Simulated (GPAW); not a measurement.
# TePb (honeycomb monolayer): G0W0 on several meshes in GPAW

How does the mesh move the gap of TePb (honeycomb monolayer)?

Program: GPAW 26.7.0. Level of theory: PBE and many-body steps on it, plane waves. Results are calculated unless marked as measured.

## 1. Starting point

The cell holds 2 atoms: 1 Pb and 1 Te. Its edges and angles: a = 4.337 Å, b = 4.337 Å, c = 11.400 Å, α = 90.0°, β = 90.0°, γ = 120.0°. Vacuum lies along c.

As a file:

```cif
data_structure
_symmetry_space_group_name_H-M 'P 1'
_symmetry_Int_Tables_number 1
_cell_length_a 4.3370
_cell_length_b 4.3370
_cell_length_c 11.4000
_cell_angle_alpha 90.000
_cell_angle_beta 90.000
_cell_angle_gamma 120.000
_cell_volume 185.71
loop_
_atom_site_label
_atom_site_type_symbol
_atom_site_fract_x
_atom_site_fract_y
_atom_site_fract_z
_atom_site_occupancy
Pb1 Pb 0.33333 0.66667 0.42644 1
Te2 Te 0.66667 0.33333 0.57352 1
```

The structure was relaxed with PBE. The runs that relaxed it are not among those shown. Spin-orbit coupling is left out unless a step names it.

## 2. Empty states on the mesh, 6×6×1 mesh, 311 bands

This step: GPAW 26.7.0; DFT, PBE, plane waves, PAW.

The sums over transitions need many empty states on a uniform mesh; this step solves for them.

Contents of run.py:

```python
import json
import numpy as np
from gpaw.mpi import world
from gpaw import GPAW

calc = GPAW('gs.gpw').fixed_density(kpts={'size': (6, 6, 1), 'gamma': True},
    parallel={'domain': 1, 'band': 1},
    txt='nscf.txt')
calc.diagonalize_full_hamiltonian(nbands=311)
calc.write('full.gpw', mode='all')
res = {}
kpts = calc.get_ibz_k_points()
res['kpts'] = kpts
res['eigenvalues'] = [calc.get_eigenvalues(kpt=k) for k in range(len(kpts))]
res['n_electrons'] = calc.get_number_of_electrons()

if world.rank == 0:
    with open('result.json', 'w') as f:
        json.dump(res, f, default=lambda x: x.tolist())
```

On the command line:

```sh
> mpirun -n 7 gpaw python run.py
```

Numbers of over 12 decimals in the logs are rounded to 6 here.

Output:

```text
Diagonalizing LCAO Hamiltonian
Converting LCAO to pw mode
convergence criteria:
- Maximum integral of absolute [eigenst]ate change: 4e-08 eV^2 / valence electron
maximum number of iterations: 100

SCF iterations
|iter     |     time |      energy | eigst |  dens |
|iter:   1|  |             | +1.47 |       |
|iter:   2|  |             | +0.12 |       |
|iter:   3|  |             | -1.01 |       |
[...]
|iter:  10|  |             | -6.23 |       |
|iter:  11|  |             | -6.99 |       |
|iter:  12|  |             | -7.83c|       |
SCF steps: 12
  __  _  _
 | _ |_)|_||  |
 |__||  | ||/\| - 26.7.0

Input parameters:
  mode=PW(ecut=450.000000),
  convergence={'density': 1e-06, 'bands': -3},
  gpts=array([24, 24, 56]),
  kpts=MonkhorstPack(size=(6, 6, 1), gamma=True),
  maxiter=100,
  nbands=17,
  occupations=Occupations(name='fermi-dirac', width=0.001, fixmagmom=False),
  parallel={'domain': 1, 'band': 1},
  xc=XC(name='PBE')
Matrix size: 4029x4029
# Writing to full.gpw (mode='all')
  [... matrices ...]

timing:  # [seconds]
  Total: 48.001  # ━━━━━━━━━━━━━━━━━━━━━━━━━━━━━━━━━━━━━━━━━━━━━━━━━━━━━━━━━━
```

The job ended after 54 s (7 MPI ranks of Intel Xeon Platinum 8259CL at 2.50GHz (Skylake/Cascade Lake), shared host; peak memory 8.3 GiB).

This step gave:

| Property | Result |
| --- | --- |
| gap | 1.687 eV |
| k of the valence top | 0, 0, 0 |
| k of the conduction bottom | 0, 0, 0 |
| least direct gap | 1.687 eV |
| k points computed | 7 |
| lowest point of the top converged band, above the valence top | 77.3207 eV |

On this mesh the gap is 1.687 eV.

## 3. 6×6×1

Now the one-shot GW correction: screening in the RPA, then the self-energy of the levels asked for.

This step: G0W0 on PBE, plane waves, PAW.

Contents of run.py:

```python
import json
import numpy as np
from gpaw.mpi import world
from gpaw.response.g0w0 import G0W0

gw = G0W0('full.gpw',
    filename='gw',
    kpts=[0],
    bands=(8, 12),
    ecut=24,
    nbands=49,
    truncation='2D',
    integrate_gamma='sphere',
    q0_correction=True,
    frequencies={'type': 'nonlinear', 'domega0': 0.15, 'omega2': 15.0},
    eta=0.1,
    nblocksmax=True)
gw.calculate()
res = {mode: {k: v for k, v in r.items() if k != 'sigma_eskwn'}
       for mode, r in gw.all_results.items()}

if world.rank == 0:
    with open('result.json', 'w') as f:
        json.dump(res, f, default=lambda x: x.tolist())
```

On the command line:

```sh
> mpirun -n 8 gpaw python run.py
```

Output:

```text
Using integrator: PointIntegrator
NonLinearFrequencyDescriptor(from 0.000 to 37.613 eV, 124 points)
Nonperiodic BCs:  [False False  True]
Using integrator: PointIntegrator
NonLinearFrequencyDescriptor(from 0.000 to 37.613 eV, 124 points)
Nonperiodic BCs:  [False False  True]
Applying analytical 2D correction to W:
    Evaluating Gamma point contribution to W on a 17x17x1 grid
  ___  _ _ _
 |   || | | |
 | | || | | |
 |__ ||_____|
 |___|

BZ k-points: Symmetries present (total): 6

  [... matrices ...]
36 k-points: 6 x 6 x 1 Monkhorst-Pack grid + [1/12,1/12,0.000000]
7 k-points in the irreducible part of the Brillouin zone
       k-points in crystal coordinates                weights
   0:     0.00000000    0.00000000    0.00000000          1/36
   1:     0.16666667    0.00000000    0.00000000          6/36
   2:     0.33333333   -0.16666667    0.00000000          6/36
   3:     0.33333333    0.00000000    0.00000000          6/36
   4:     0.33333333    0.33333333    0.00000000          2/36
   5:     0.50000000    0.33333333    0.00000000         12/36
   6:     0.50000000    0.50000000    0.00000000          3/36

Distributing spins, k-points and bands (1 x 1 x 4) over 2 processes
Number of blocks: 4

Quasi particle states:
k-points (IBZ indices): [0]
Band range: (8, 12)
  [... matrices ...]
Computational parameters:
Plane wave cut-off: 24 eV
Number of bands: 49
Coulomb cutoff: 2D
Broadening: 0.1 eV

fxc modes: GW
Kernel: RPA
Using full-frequency real axis integration
Summing all q:

Calculating screened Coulomb potential
2D Coulomb truncation
NonLinearFrequencyDescriptor(from 0.000 to 37.613 eV, 124 points)
Removing empty qpoint cache files...

Calculating chi0 body with:
    Ground state adapter containing:
    Number of spins: 1
    Number of kpoints: 36
    Number of irreducible kpoints: 7
    Number of completely occupied states: 10
    Number of partially occupied states: 10
    Occupied states memory: 4.921875 M / cpu

    Linear response parametrization:
    q_c: [1.3877787807814457e-17, 1.3877787807814457e-17, 0.0]
    Number of frequency points: 124
    Planewave cutoff: 24.0
    Number of bands: 49
    Number of planewaves: 51
    Broadening (eta): 0.1
    comm.size: 8
    kncomm.size: 2
    blockcomm.size: 4

    Memory estimate of potentially large arrays:
        chi0_wGG: 1.230331 M / cpu
Integrating chi0 body.

Symmetries of q_c:
    Direct symmetries (Uq -> q): 6
    Indirect symmetries (TUq -> q): 6
In total 12 allowed symmetries.

  [... matrices ...]
7 groups of equivalent kpoints. 80.555556% reduction.

Integral kind: spectral function
Integrating chi0 head and wings.

Symmetries of q_c:
    Direct symmetries (Uq -> q): 6
    Indirect symmetries (TUq -> q): 6
In total 12 allowed symmetries.

  [... matrices ...]
7 groups of equivalent kpoints. 80.555556% reduction.

Integral kind: spectral function wings

Calculating chi0 body with:
    Ground state adapter containing:
    Number of spins: 1
    Number of kpoints: 36
    Number of irreducible kpoints: 7
    Number of completely occupied states: 10
    Number of partially occupied states: 10
[... the further q-points ...]

Results:
f:      Occupation numbers
eps:     KS-eigenvalues [eV]
vxc:     KS vxc [eV]
exx:     Exact exchange [eV]
sigma:   Self-energies [eV]
dsigma:  Self-energy derivatives
Z:       Renormalization factors
qp:      QP-energies [eV]

k-point 0 (0): (0.000, 0.000, 0.000)                GW
band       f     eps     vxc     exx   sigma  dsigma       Z      qp
                                                                   GW
   8   1.000  -1.348 -14.011 -15.576   1.570  -0.351   0.740  -1.344
   9   1.000  -1.348 -14.011 -15.576   1.570  -0.351   0.740  -1.344
  10   0.000   0.339 -10.394  -7.286  -1.949  -0.318   0.759   1.218
  11   0.000   2.341 -12.319  -8.318  -2.317  -0.388   0.720   3.554
```

Wall time 22 s (8 MPI ranks); peak memory 2.5 GiB.

Numbers from this step:

```
G0W0 gap on the points computed              : 2.562 eV
least direct G0W0 gap on the computed points : 2.562 eV
Z at the valence top                         : 0.7404
Z at the conduction bottom                   : 0.7587
starting gap on the mesh                     : 1.687 eV
k of the valence top                         : 0, 0, 0
k of the conduction bottom                   : 0, 0, 0
```

The gap on the mesh goes from 1.69 eV to 2.56 eV, a correction of +0.88 eV.

## 4. Empty states on the mesh, 9×9×1 mesh, 59 bands

This step: DFT, PBE, plane waves, PAW.

Contents of run.py:

```python
import json
import numpy as np
from gpaw.mpi import world
from gpaw import GPAW

calc = GPAW('gs.gpw').fixed_density(kpts={'size': (9, 9, 1), 'gamma': True},
    nbands=68,
    convergence={'bands': 59},
    txt='nscf.txt')
calc.write('full.gpw', mode='all')
res = {}
kpts = calc.get_ibz_k_points()
res['kpts'] = kpts
res['eigenvalues'] = [calc.get_eigenvalues(kpt=k) for k in range(len(kpts))]
res['n_electrons'] = calc.get_number_of_electrons()

if world.rank == 0:
    with open('result.json', 'w') as f:
        json.dump(res, f, default=lambda x: x.tolist())
```

On the command line:

```sh
> mpirun -n 8 gpaw python run.py
```

Output:

```text
Diagonalizing LCAO Hamiltonian
Converting LCAO to pw mode
convergence criteria:
- Maximum integral of absolute [eigenst]ate change: 4e-08 eV^2 / valence electron
maximum number of iterations: 100

SCF iterations
|iter     |     time |      energy | eigst |  dens |
|iter:   1|  |             | +3.81 |       |
|iter:   2|  |             | +2.42 |       |
|iter:   3|  |             | +1.39 |       |
[...]
|iter:  12|  |             | -6.33 |       |
|iter:  13|  |             | -6.97 |       |
|iter:  14|  |             | -7.42c|       |
SCF steps: 14
  __  _  _
 | _ |_)|_||  |
 |__||  | ||/\| - 26.7.0

Input parameters:
  mode=PW(ecut=450.000000),
  convergence={'bands': 59},
  gpts=array([24, 24, 56]),
  kpts=MonkhorstPack(size=(9, 9, 1), gamma=True),
  maxiter=100,
  nbands=68,
  occupations=Occupations(name='fermi-dirac', width=0.001, fixmagmom=False),
  parallel={},
  xc=XC(name='PBE')
# Writing to full.gpw (mode='all')
  [... matrices ...]

timing:  # [seconds]
  Total: 0.152  # ━━━━━━━━━━━━━━━━━━━━━━━━━━━━━━━━━━━━━━━━━━━━━━━━━━━━━━━━━━━
```

Wall time 17 s (8 MPI ranks); peak memory 1.5 GiB.

Numbers from this step:

| Item | Value |
| --- | --- |
| gap | 1.687 eV |
| k of the valence top | 0, 0, 0 |
| k of the conduction bottom | 0, 0, 0 |
| least direct gap | 1.687 eV |
| k points computed | 12 |
| lowest point of the top converged band, above the valence top | 23.66 eV |

On this mesh the gap is 1.687 eV.

## 5. 9×9×1

This step: G0W0 on PBE, plane waves, PAW.

Contents of run.py:

```python
import json
import numpy as np
from gpaw.mpi import world
from gpaw.response.g0w0 import G0W0

gw = G0W0('full.gpw',
    filename='gw',
    kpts=[0],
    bands=(8, 12),
    ecut=24,
    nbands=49,
    truncation='2D',
    integrate_gamma='sphere',
    q0_correction=True,
    frequencies={'type': 'nonlinear', 'domega0': 0.15, 'omega2': 15.0},
    eta=0.1,
    nblocksmax=True)
gw.calculate()
res = {mode: {k: v for k, v in r.items() if k != 'sigma_eskwn'}
       for mode, r in gw.all_results.items()}

if world.rank == 0:
    with open('result.json', 'w') as f:
        json.dump(res, f, default=lambda x: x.tolist())
```

On the command line:

```sh
> mpirun -n 8 gpaw python run.py
```

Output:

```text
Using integrator: PointIntegrator
NonLinearFrequencyDescriptor(from 0.000 to 38.242 eV, 125 points)
Nonperiodic BCs:  [False False  True]
Using integrator: PointIntegrator
NonLinearFrequencyDescriptor(from 0.000 to 38.242 eV, 125 points)
Nonperiodic BCs:  [False False  True]
Applying analytical 2D correction to W:
    Evaluating Gamma point contribution to W on a 11x11x1 grid
  ___  _ _ _
 |   || | | |
 | | || | | |
 |__ ||_____|
 |___|

BZ k-points: Symmetries present (total): 6

  [... matrices ...]
81 k-points: 9 x 9 x 1 Monkhorst-Pack grid
12 k-points in the irreducible part of the Brillouin zone
       k-points in crystal coordinates                weights
   0:     0.00000000    0.00000000    0.00000000          1/81
   1:     0.11111111    0.00000000    0.00000000          6/81
   2:     0.22222222   -0.11111111    0.00000000          6/81
[...]
9:     0.44444444    0.00000000    0.00000000          6/81
          ...
  11:     0.44444444    0.44444444    0.00000000          6/81

Distributing spins, k-points and bands (1 x 1 x 4) over 2 processes
Number of blocks: 4

Quasi particle states:
k-points (IBZ indices): [0]
Band range: (8, 12)
  [... matrices ...]
Computational parameters:
Plane wave cut-off: 24 eV
Number of bands: 49
Coulomb cutoff: 2D
Broadening: 0.1 eV

fxc modes: GW
Kernel: RPA
Using full-frequency real axis integration
Summing all q:

Calculating screened Coulomb potential
2D Coulomb truncation
NonLinearFrequencyDescriptor(from 0.000 to 38.242 eV, 125 points)
Removing empty qpoint cache files...

Calculating chi0 body with:
    Ground state adapter containing:
    Number of spins: 1
    Number of kpoints: 81
    Number of irreducible kpoints: 12
    Number of completely occupied states: 10
    Number of partially occupied states: 10
    Occupied states memory: 4.921875 M / cpu

    Linear response parametrization:
    q_c: [0.0, 0.0, 0.0]
    Number of frequency points: 125
    Planewave cutoff: 24.0
    Number of bands: 49
    Number of planewaves: 51
    Broadening (eta): 0.1
    comm.size: 8
    kncomm.size: 2
    blockcomm.size: 4

    Memory estimate of potentially large arrays:
        chi0_wGG: 1.240253 M / cpu
Integrating chi0 body.

Symmetries of q_c:
    Direct symmetries (Uq -> q): 6
    Indirect symmetries (TUq -> q): 6
In total 12 allowed symmetries.

  [... matrices ...]
12 groups of equivalent kpoints. 85.185185% reduction.

Integral kind: spectral function
Integrating chi0 head and wings.

Symmetries of q_c:
    Direct symmetries (Uq -> q): 6
    Indirect symmetries (TUq -> q): 6
In total 12 allowed symmetries.

  [... matrices ...]
12 groups of equivalent kpoints. 85.185185% reduction.

Integral kind: spectral function wings

Calculating chi0 body with:
    Ground state adapter containing:
    Number of spins: 1
    Number of kpoints: 81
    Number of irreducible kpoints: 12
    Number of completely occupied states: 10
    Number of partially occupied states: 10
    Occupied states memory: 4.921875 M / cpu

[... the further q-points ...]

Results:
f:      Occupation numbers
eps:     KS-eigenvalues [eV]
vxc:     KS vxc [eV]
exx:     Exact exchange [eV]
sigma:   Self-energies [eV]
dsigma:  Self-energy derivatives
Z:       Renormalization factors
qp:      QP-energies [eV]

k-point 0 (0): (0.000, 0.000, 0.000)                GW
band       f     eps     vxc     exx   sigma  dsigma       Z      qp
                                                                   GW
   8   1.000  -1.348 -14.011 -15.521   1.541  -0.349   0.741  -1.325
   9   1.000  -1.348 -14.011 -15.521   1.541  -0.349   0.741  -1.325
  10   0.000   0.339 -10.394  -7.357  -1.887  -0.301   0.769   1.223
  11   0.000   2.341 -12.319  -8.324  -2.316  -0.380   0.725   3.558
```

The job ended after 52 s (8 MPI ranks; peak memory 3.1 GiB; 6.9 min of CPU time).

Numbers from this step:

| Property | Result |
| --- | --- |
| G0W0 gap on the points computed | 2.548 eV |
| least direct G0W0 gap on the computed points | 2.548 eV |
| Z at the valence top | 0.7415 |
| Z at the conduction bottom | 0.7689 |
| starting gap on the mesh | 1.687 eV |
| k of the valence top | 0, 0, 0 |
| k of the conduction bottom | 0, 0, 0 |

Against G0W0 in GPAW (6×6×1 mesh, 49 bands, screening to 24 eV, full frequency, Hilbert transform), the gap moves by −0.014 eV.

## 6. Side by side

Times are wall times on 8 MPI ranks of Intel Xeon Platinum 8259CL at 2.50GHz (Skylake/Cascade Lake), shared host, good to a factor of about two.

```csv
run,mesh,bands,screening cutoff (eV),DFT gap (eV),gap on the mesh (eV),direct (eV),time
6×6×1,6×6×1,49,24,1.687,2.562,2.562,22 s
9×9×1,9×9×1,49,24,1.687,2.548,2.548,52 s
```

## 7. Outcome

```yaml
6x6x1: 2.562 eV
9x9x1: 2.548 eV
known_limits: not at the basis limit; no spin-orbit coupling
```

In words: 9×9×1: −0.014 eV against 6×6×1. Bands and cutoff are finite, so the gap is not at the basis limit. The miss can reach some tenths of an eV and take either sign; the mesh is an error of its own. These stock PAW sets were not made for GW; the filled d or f shell of Te lies in the frozen core, which bears on start and correction. In the G0W0 runs levels were corrected at 1 k point alone, so a gap called «on the mesh» is the least over those, and an edge elsewhere would be missed. Mesh or cutoff lie under what a gap needs, so these runs test behaviour and cost; their gaps are not to be quoted. Where an edge is built on 6p states of lead, bismuth or thallium, scalar-relativistic gaps usually stand too wide, by a few tenths to over one eV. The many-body steps are scalar-relativistic: spin-orbit coupling is not in them.

[Paths, hosts, dates, memory and timing lines, banners, echoed tables and standing remarks are left out of the program output.]

[Logs are printed without paths, hosts, clocks, repeated set-up lines and the standing remarks that a program may print on its own settings, such as how far it seeks lower states.]

[Runs of the session that timed out or met a known fault of the program may be left out.]

[Hosts, paths, dates, database ids (printed as entryN), source tags and the programs' standing remarks are cut or masked in the printed files.]
